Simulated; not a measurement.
Entries from a set of simulations; values are calculated unless marked as measured.

## Stack of 1T-NiS2 under blue phosphorene, upper layer turned by 180° in a perpendicular field

The cell holds 5 atoms: 2 S, 1 Ni and 2 P. Its edges and angles: a = 3.334 Å, b = 3.334 Å, c = 23.449 Å, α = 90.0°, β = 90.0°, γ = 120.0°. Regions: layer 1: 1T-NiS2, 3 atoms (2 S and 1 Ni); layer 2: blue phosphorene, 2 atoms (2 P). Vacuum lies along c.

| Property | Result |
| --- | --- |
| method | plane-wave DFT, PBE-D3(BJ), built-in PAW (and 1 further level or step) |
| program | unnamed code |
| settings of one run | cutoff 420 eV, 18×18×1 k-mesh, smearing width 0.02585 eV, 2 layers, stack of 1T-NiS2 under blue phosphorene, upper layer turned by 180°, PAW set soft 2 |
| cost | 4 runs, 6.7 min in all on 2 threads of Intel Xeon at 2.50GHz (Skylake/Cascade Lake), shared host (the runs of this entry) |
| notes | This run has no spin polarisation, although Ni can carry a moment. The program’s warnings: xc potential rough in thin density. There is no gap over 0.03 eV, with or without the field. The main runs have no spin polarisation; a magnetic state could lie lower and would change these results. |
| gap without field | none |
| work function, upper face | 4.57 eV |
| step between the vacuum levels | -0.779 eV |
| equivalent conductor thickness, atoms held | 7.64 Å |

The induced dipole equals that of a perfect conductor 7.64 Å thick, while the outer atoms lie 5.45 Å apart. The two faces differ: the vacuum level above lies 0.78 eV lower than the one below.

[Hosts, paths, dates, database ids (printed as entryN), source tags and the programs' standing remarks are cut or masked in the printed files.]

[Maps of the electrostatic potential energy from the program leave out the sawtooth potential of an applied field or a dipole correction, so their vacuum need not be flat; planar profiles and work functions include it.]
